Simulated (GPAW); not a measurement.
Records of electronic-structure calculations.

Screening of a field by a 2-layer slab of Sr(111). The cell holds 2 atoms: 2 Sr. Its edges and angles: a = 4.299 Å, b = 4.299 Å, c = 19.510 Å, α = 90.0°, β = 90.0°, γ = 60.0°. Vacuum lies along c. The calculation used GPAW, PAW setups; slab in vacuum (and 1 further level or step) in GPAW 26.7.0, with mode pw, cutoff 400 eV, PBE, k mesh (9, 9), fermi-dirac smearing, smearing width 0.1 eV, nbands 140, dipole on, probe 5.8 Å in one of its runs. The work function, both faces is 2.60 eV and the dipole along the normal is 7.1e-8 e Å, near the numerical noise. The induced dipole per field is 0.785 e Å per V/Å. The out-of-plane polarisability per area, α/(ε0 A) is 8.87 Å. It took 9 runs, 5 min in all on 1 thread of Intel Xeon Platinum 8488C (Sapphire Rapids), shared host (the runs of this entry). The field induces 0.785 e Å per V/Å, a polarisable thickness α/(ε0 A) of 8.87 Å beside 3.29 Å between the outermost nuclei. A perfect conductor would give the distance between its two image planes; a dielectric of thickness t gives t(1 - 1/ε). The induced dipole is linear in the field over this range. The slab is only 3.3 Å thick between its outer nuclei, so the values belong to this film more than to the surface of the bulk metal. The in-plane lattice was kept as typed, which isn't the functional's own and leaves some strain; spin-orbit coupling and temperature are left out.

```xyz
2
Lattice="4.2992 0.0000 0.0000 2.1496 3.7232 0.0000 0.0000 0.0000 19.5103" Properties=species:S:1:pos:R:3
Sr    4.2992    2.4821    8.0000
Sr    0.0000    0.0000   11.2883
```

[Logs are printed without paths, hosts, clocks, repeated set-up lines and the standing remarks that a program may print on its own settings, such as how far it seeks lower states.]

[Hosts, paths, dates, database ids (printed as entryN), source tags and the programs' standing remarks are cut or masked in the printed files.]
